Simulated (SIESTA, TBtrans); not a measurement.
# Green-function transport: 5 atomic layers of Ge(001), Ge-terminated, between Pd(100) leads (relaxed at zero bias, lead layers held), part 3 of 3

Which level of theory is enough for the transmission of 5 atomic layers of Ge(001), Ge-terminated, between Pd(100) leads (relaxed at zero bias, lead layers held)? The current runs along the third cell vector; the first and last atoms are layers of the leads.

SIESTA 5.4.2 and TBtrans 5.4.2; PBE, numerical atomic orbitals (DZP), PseudoDojo norm-conserving files converted to PSML; other levels are named step by step (the session's first sound run).

So far, conductance (G₀): step 5 (T(E) at 0 V, case PBE, DZP, periodic) 0.462. Also open channels of the lead: step 5 3.16.

In doubt: a PseudoDojo file used here is known to give poor structures and forces (steps 6, 7), which bears on pressures, cells, forces and phonons.

## Step 6: The junction at zero bias, case basis SZP

This step: PBE, numerical atomic orbitals (SZP), PseudoDojo norm-conserving files converted to PSML; periodic run of the junction (SIESTA 5.4.2).

Changed here: basis SZP. A smaller basis is cheaper as a rule and a larger one more complete; the conductance shows what that is worth. The electrode was run again at this level first.

File DEV.fdf:

```
SystemLabel DEV
NumberOfAtoms 31
NumberOfSpecies 2
%block ChemicalSpeciesLabel
  1 46 Pd
  2 32 Ge
%endblock ChemicalSpeciesLabel
LatticeConstant 1.0 Ang
%block LatticeVectors
  3.940000 0.000000 0.000000
  0.000000 3.940000 0.000000
  0.000000 0.000000 33.173640
%endblock LatticeVectors
AtomicCoordinatesFormat Ang
%block AtomicCoordinatesAndAtomicSpecies
  0.000000 0.000000 0.985000 1
  1.970000 1.970000 0.985000 1
  1.970000 0.000000 2.955000 1
  0.000000 1.970000 2.955000 1
  0.000000 0.000000 4.925000 1
  1.970000 1.970000 4.925000 1
  1.970000 0.000000 6.895000 1
  0.000000 1.970000 6.895000 1
  -0.000000 0.000000 8.859015 1
  1.970000 1.970000 8.841709 1
  1.970000 0.000000 10.812870 1
  -0.000000 1.970000 10.875653 1
  -0.000000 -0.000000 12.410207 2
  1.970000 0.000000 14.096325 2
  1.970000 1.970000 15.600906 2
  0.000000 1.970000 17.106188 2
  -0.000000 0.000000 18.793237 2
  1.970000 0.000000 20.329048 1
  0.000000 1.970000 20.389132 1
  0.000000 -0.000000 22.340943 1
  1.970000 1.970000 22.358502 1
  1.970000 0.000000 24.321163 1
  0.000000 1.970000 24.307905 1
  0.000000 0.000000 26.278640 1
  1.970000 1.970000 26.278640 1
  1.970000 0.000000 28.248640 1
  0.000000 1.970000 28.248640 1
  0.000000 0.000000 30.218640 1
  1.970000 1.970000 30.218640 1
  1.970000 0.000000 32.188640 1
  0.000000 1.970000 32.188640 1
%endblock AtomicCoordinatesAndAtomicSpecies
XC.Functional GGA
XC.Authors PBE
PAO.BasisSize SZP
PAO.EnergyShift 0.01 Ry
PAO.SplitNorm 0.15
Mesh.Cutoff 300 Ry
ElectronicTemperature 300 K
Spin non-polarized
MaxSCFIterations 200
SCF.MustConverge true
SCF.DM.Tolerance 0.0001
SCF.H.Tolerance 0.001 eV
SCF.Mixer.Method Pulay
SCF.Mixer.Weight 0.05
SCF.Mixer.History 10
WriteMullikenPop 1
%block kgrid.MonkhorstPack
  8 0 0 0.0
  0 8 0 0.0
  0 0 2 0.0
%endblock kgrid.MonkhorstPack
%block TS.Elecs
  Left
  Right
%endblock TS.Elecs
%block TS.Elec.Left
  HS ELEC.TSHS
  DM-init bulk
  chemical-potential Left
  semi-inf-direction -A3
  electrode-position 1
  bulk true
  Eta 0.0001 eV
  Out-of-core true
  tbt.Out-of-core false
%endblock TS.Elec.Left
%block TS.Elec.Right
  HS ELEC.TSHS
  DM-init bulk
  chemical-potential Right
  semi-inf-direction +A3
  electrode-position end -1
  bulk true
  Eta 0.0001 eV
  Out-of-core true
  tbt.Out-of-core false
%endblock TS.Elec.Right
%block TS.ChemPots
  Left
  Right
%endblock TS.ChemPots
%block TS.ChemPot.Left
  mu V/2
  contour.eq
    begin
      C-Left
      T-Left
    end
%endblock TS.ChemPot.Left
%block TS.Contour.C-Left
  part circle
  from -110.0 eV + V/2 to -10 kT + V/2
  points 40
  method g-legendre
%endblock TS.Contour.C-Left
%block TS.Contour.T-Left
  part tail
  from prev to inf
  points 10
  method g-fermi
%endblock TS.Contour.T-Left
%block TS.ChemPot.Right
  mu -V/2
  contour.eq
    begin
      C-Right
      T-Right
    end
%endblock TS.ChemPot.Right
%block TS.Contour.C-Right
  part circle
  from -110.0 eV - V/2 to -10 kT - V/2
  points 40
  method g-legendre
%endblock TS.Contour.C-Right
%block TS.Contour.T-Right
  part tail
  from prev to inf
  points 10
  method g-fermi
%endblock TS.Contour.T-Right
TS.Elecs.Neglect.Principal true
TS.Contours.Eq.Pole 2.5 eV
%block TS.Contours.nEq
  neq
%endblock TS.Contours.nEq
%block TS.Contour.nEq.neq
  part line
  from -|V|/2 - 5 kT to |V|/2 + 5 kT
  delta 0.02 eV
  method mid-rule
%endblock TS.Contour.nEq.neq
Diag.ParallelOverK true
SaveElectrostaticPotential true
DM.UseSaveDM true
SolutionMethod diagon
TS.HS.Save true
```

Command:

```bash
OMP_NUM_THREADS=1 mpirun -n 4 siesta DEV.fdf > szp.scf0.out
```

Log:

```text
[...]
initatomlists: Number of atoms, orbitals, and projectors:     31   408   558
siesta: k-grid: Number of k-points = 77
Attempting to read DM from file... Failed...
InitMesh: MESH = 48 x 48 x 360 = 829440
[...]
iscf     Eharris(eV)        E_KS(eV)     FreeEng(eV)     dDmax    Ef(eV) dHmax(eV)
[...]
scf:   29  -107970.090615  -107970.090626  -107970.221695  0.000146 -5.488742  0.002506
   scf:   30  -107970.090617  -107970.090621  -107970.221695  0.000018 -5.488788  0.001557
   scf:   31  -107970.090619  -107970.090620  -107970.221695  0.000007 -5.488785  0.001281
   scf:   32  -107970.090615  -107970.090617  -107970.221695  0.000010 -5.488801  0.000677
[...]
SCF Convergence by DM+H criterion
max |DM_out - DM_in|         :     0.0000100110
max |H_out - H_in|      (eV) :     0.0006773129
SCF cycle converged after 32 iterations
siesta:         Total = -107970.090617
siesta:         Fermi =      -5.488801
Job completed
```

Elapsed: 3.4 min, on 4 MPI ranks of Arm Neoverse V2, shared host; peak memory 1.3 GiB.

Numbers from this step:

```
free energy  : -107970.2217 eV
Fermi energy : -5.489 eV
orbitals     : 408
lead step    : 0.003433 eV
```

Counted from each run's Fermi level, the end layer's on-site energies lie 0.0034 eV from those of the bulk electrode, a small step on average. The largest force on an atom between the electrode layers is 0.34 eV/Å.

## Step 7: Transmission at zero bias, case basis SZP

This step: PBE, numerical atomic orbitals (SZP), PseudoDojo norm-conserving files converted to PSML; Hamiltonian of the periodic cell between leads' self-energies (TBtrans 5.4.2).

File TBT.fdf:

```
TS.Voltage 0 eV
TBT.HS DEV.TSHS
%block TBT.k
  14 0 0 0.0
  0 14 0 0.0
  0 0 1 0.0
%endblock TBT.k
%block TBT.Contour.line
  from -1.02 eV to 1.02 eV
  delta 0.04 eV
  method mid-rule
%endblock TBT.Contour.line
TBT.T.Bulk true
TBT.DOS.Gf true
TBT.T.Eig 0
TBT.Elecs.Eta 0.0001 eV
%include DEV.fdf
```

Command:

```bash
OMP_NUM_THREADS=1 mpirun -n 4 tbtrans TBT.fdf > szp.tbt0.out
```

Log:

```text
[set-up: chosen lines alone; mixer, timer, moment and ruler lines and repeats of a warning are left out throughout]
                           *  WELCOME TO TBtrans  *
reinit: Reading from file TBT.fdf
reinit: System Label: DEV
tbt: Number of transport k-points = 100
tbt: Electronic temperature (reference)             =  300.0000 K
tbt: No applied bias
tbt:           >> Electrodes <<
tbt: >> Left
tbt:   Chemical shift                               =    0.000000 eV
tbt:   Electronic temperature                       =  300.000000 K
[...]
tbt:   Electronic temperature                       =  300.000000 K
tbt:   Electrode self-energy imaginary Eta          =  0.1000E-03 eV
ts:              >> TBtrans contour <<
 Left principal cell is perfect!
 Right principal cell is perfect!
Region (15): [A]-device
  [ 9 -- 23 ]
  [ 1 -- 8 ]
  [ 9 -- 14 ]
  [ 24 -- 31 ]
  [ 17 -- 23 ]
Region (3): [TRI] device region
tbt: [memory] sum of electrode and sparse: 8.945 MB
tbt: Estimated file size of DEV.TBT.nc: 8.005 MB
[...]
Currents (ensure entire Fermi function window):
Left -> Right, V [V] / I [A]:  0.00000     V /  0.00000     A
Left -> Right, V [V] / P [W]:  0.00000     V /  0.00000     W
```

It took 2.3 min on 4 MPI ranks; peak memory 0.21 GiB.

This step gave:

* transmission at the Fermi level: 0.4241
* open channels of the lead: 3.078
* conductance: 0.4323 G₀
* conductance per area: 2.16e14 S/m²

One spin. The transmission by energy, zero at the Fermi level:

```csv
energy (eV),transmission
-1.000,0.693
-0.920,0.712
-0.880,0.772
-0.800,0.751
-0.720,0.634
-0.600,0.592
-0.520,0.622
-0.440,0.646
-0.320,0.591
-0.240,0.540
-0.160,0.490
-0.040,0.474
0.000,0.424
0.040,0.404
0.160,0.361
0.240,0.341
0.320,0.360
0.440,0.396
0.520,0.370
0.600,0.369
0.680,0.406
0.720,0.383
0.800,0.367
0.920,0.414
1.000,0.440
```

The conductance is 0.432 G0, 6.4 % under that of the case PBE, DZP, periodic. Per area that is a resistance of 0.00463 Ω µm², or 3.98 fΩ m² once the contact resistance of the lead's 3.059 channels (thermal mean) is taken off.

## Step 8: Levels compared

This step: transmission of one junction over levels of basis, functional and code, with cost (SIESTA post-processed).

The levels are set side by side. They share one geometry, unless a row names other leads, so they differ by the settings that each row names.

Times from shared hosts. Ladder, by row:

```
             level  program  T at E_F, sum over listed spins  conductance (G0)  r.m.s. of T(E) from the first row  core-minutes, all zero-bias steps
PBE, DZP, periodic  TBtrans                            0.458            0.4619                                  0                              58.31
         basis SZP  TBtrans                           0.4241            0.4323                            0.04198                              23.36
```

1e-10 stands for smaller values and for energies where a level's lead has no channel. Transmission against energy, zero at the Fermi level:

| energy (eV) | PBE, DZP, periodic | basis SZP |
| --- | --- | --- |
| -1.000 | 0.703 | 0.693 |
| -0.960 | 0.719 | 0.710 |
| -0.880 | 0.746 | 0.772 |
| -0.840 | 0.801 | 0.755 |
| -0.800 | 0.702 | 0.751 |
| -0.720 | 0.670 | 0.634 |
| -0.680 | 0.697 | 0.657 |
| -0.640 | 0.630 | 0.624 |
| -0.560 | 0.680 | 0.616 |
| -0.520 | 0.644 | 0.622 |
| -0.440 | 0.630 | 0.646 |
| -0.400 | 0.627 | 0.613 |
| -0.360 | 0.635 | 0.608 |
| -0.280 | 0.621 | 0.579 |
| -0.240 | 0.575 | 0.540 |
| -0.200 | 0.567 | 0.493 |
| -0.120 | 0.504 | 0.474 |
| -0.080 | 0.475 | 0.469 |
| -0.040 | 0.495 | 0.474 |
| 0.000 | 0.458 | 0.424 |
| 0.040 | 0.431 | 0.404 |
| 0.080 | 0.452 | 0.402 |
| 0.120 | 0.451 | 0.366 |
| 0.200 | 0.348 | 0.330 |
| 0.240 | 0.336 | 0.341 |
| 0.280 | 0.358 | 0.343 |
| 0.360 | 0.402 | 0.371 |
| 0.400 | 0.401 | 0.384 |
| 0.440 | 0.385 | 0.396 |
| 0.520 | 0.387 | 0.370 |
| 0.560 | 0.399 | 0.362 |
| 0.640 | 0.439 | 0.389 |
| 0.680 | 0.422 | 0.406 |
| 0.720 | 0.414 | 0.383 |
| 0.800 | 0.440 | 0.367 |
| 0.840 | 0.442 | 0.405 |
| 0.880 | 0.458 | 0.413 |
| 0.960 | 0.488 | 0.444 |
| 1.000 | 0.495 | 0.440 |

## Step 9: Summary of results

```json
{
 "conductance, PBE, DZP, periodic": "0.462 G₀",
 "conductance, basis SZP": "0.432 G₀",
 "largest force component left on a free atom in the relaxation shown, at its settings": "0.0870 eV/Å"
}
```

**Reading.** The conductance is 0.462 G0 by PBE, DZP, periodic and spans 0.432 (basis SZP) to 0.462 G0 (PBE, DZP, periodic) over the 2 levels of the ladder counted here; side tests aren't counted. So the choice hardly matters here. In the case PBE, DZP, periodic the junction passes 14 % of what the lead's channels allow. Among rungs that give a conductance the cost spans 23 to 58 core-minutes on shared hosts, where costs within about 30 % count as alike and the number of cycles enters too; among the ladder's rungs the cheapest within 10 % of the conductance by PBE, DZP, periodic is basis SZP, a match at the Fermi level that need not hold over the whole curve. In the case basis SZP T(E) doesn't run one way near the Fermi level; it lies from 0.40 to 0.47 within 0.08 eV. The transverse mesh and the energy step were not refined, so the conductance is not shown to be converged. The barrier is strained to the lead's lattice, with one termination and registry; semilocal functionals give it too small a gap. Of the session's 8 records, 1 is not shown: repeated electrode runs and relaxations, cycles of the same form as earlier ones, some side tests of settings, or summaries that rest on unsound runs.

[Logs are printed without paths, hosts, clocks, repeated set-up lines and the standing remarks that a program may print on its own settings, such as how far it seeks lower states.]

[Hosts, paths, dates, database ids (printed as entryN), source tags and the programs' standing remarks are cut or masked in the printed files.]

[The hand estimate by Mott's formula is printed only where it lies within 25 % of the full integral.]
